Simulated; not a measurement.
## BaTe (model cell, started as zinc blende): vibrational entropy S against temperature, fitted and tested on a withheld row

System: BaTe (model cell, started as zinc blende), 1 Ba and 1 Te in the cell, space group F-43m. Cell as run: a = 5.448, b = 5.448, c = 5.448 Å, angles 60.0, 60.0, 60.0°, 2 atoms. From the study “Lattice dynamics of BaTe (model cell, started as zinc blende)”.

Method: DFT PBEsol, scalar-relativistic, plane waves, norm-conserving pseudopotentials. Settings shared by all rows: cutoff 1120 eV, 6×6×6 k-mesh, 2×2×2 q-mesh, fixed occupations. The program's warnings: phonon interpolation lacks quadrupole term. Without the field, the optical modes at Γ form one degenerate level at 110 cm⁻¹. With the macroscopic field of the longitudinal modes the top of the zone-centre spectrum lies at 137 cm⁻¹, against 110 cm⁻¹ without it. Spin-orbit coupling is left out, which can matter for the heavy elements here. The starting cell was built on a prototype and not taken from a measurement, so the phase need not exist. These are harmonic frequencies at zero temperature: anharmonic shifts, linewidths and thermal expansion are left out.

Harmonic thermodynamic functions per atom, from the density of states. Interpolated from a 2×2×2 q mesh.

Results; the value marked ? is withheld:

| temperature (K) | vibrational entropy S (J/mol-atom/K) |
| --- | --- |
| 0 | 0.00 |
| 50 | 15.66 |
| 100 | 29.36 |
| 200 | 45.57 |
| 300 | 55.47 |
| 400 | 62.57 |
| 500 | 68.10 |
| 600 | ? |
| 700 | 76.46 |
| 800 | 79.79 |
| 900 | 82.72 |
| 1000 | 85.34 |

Q: Fit the rows given and predict the vibrational entropy S at temperature = 600 K.

**Law.** At high temperature the harmonic entropy is S = 3R [ln(T/θ₀) + 1] + b/T², with kθ₀ the geometric mean of ħω, so S − 3R ln T is a straight line in 1/T² (3R = 24.943 J/(mol K), T in K). Only rows from 300 K up are used. In symbols, S − 3R ln T = c0 + c1 (10⁴/T²), with vibrational entropy S in J/mol-atom/K.

**Fit.** Least squares on 7 rows: the means are 0.0388556 for 10⁴/T² and -86.9148 for S − 3R ln T; the sums about the means are Sxx = 0.00819644 and Sxy = 0.0128313. So c1 = Sxy/Sxx = 1.5655 and c0 = -86.9148 − c1 × 0.0388556 = -86.9756.

| temperature (K) | 10⁴/T² | S − 3R ln T | computed | fit | computed − fit |
| --- | --- | --- | --- | --- | --- |
| 300 | 0.11111 | -86.8017 | 55.47 | 55.470 | 0.000 |
| 400 | 0.0625 | -86.8775 | 62.57 | 62.570 | 0.000 |
| 500 | 0.04 | -86.9135 | 68.10 | 68.100 | 0.000 |
| 700 | 0.020408 | -86.9462 | 76.46 | 76.463 | -0.003 |
| 800 | 0.015625 | -86.9469 | 79.79 | 79.786 | 0.004 |
| 900 | 0.012346 | -86.9549 | 82.72 | 82.719 | 0.001 |
| 1000 | 0.01 | -86.9629 | 85.34 | 85.343 | -0.003 |

The intercept is 3R (1 − ln θ₀), so θ₀ = exp(1 − c0/3R) = 88.8 K, or 61.8 cm⁻¹.

**Prediction.** At temperature = 600 K, 10⁴/T² = 0.027778, the fit gives S − 3R ln T = -86.9321, so the law predicts 72.629 J/mol-atom/K. The computed value is 72.63 J/mol-atom/K, within one unit of its last digit of the prediction. The row lies between fitted rows, so this is an interpolation.

The run (DFPT phonons, PBEsol, BaTe, 2 atoms, k-mesh 6×6×6, cutoff 1120 eV, q-mesh 2×2×2) took 47 s on 4 threads of Intel Xeon Platinum 8488C (Sapphire Rapids), shared host.

[Hosts, paths, dates, database ids (printed as entryN), source tags and the programs' standing remarks are cut or masked in the printed files.]
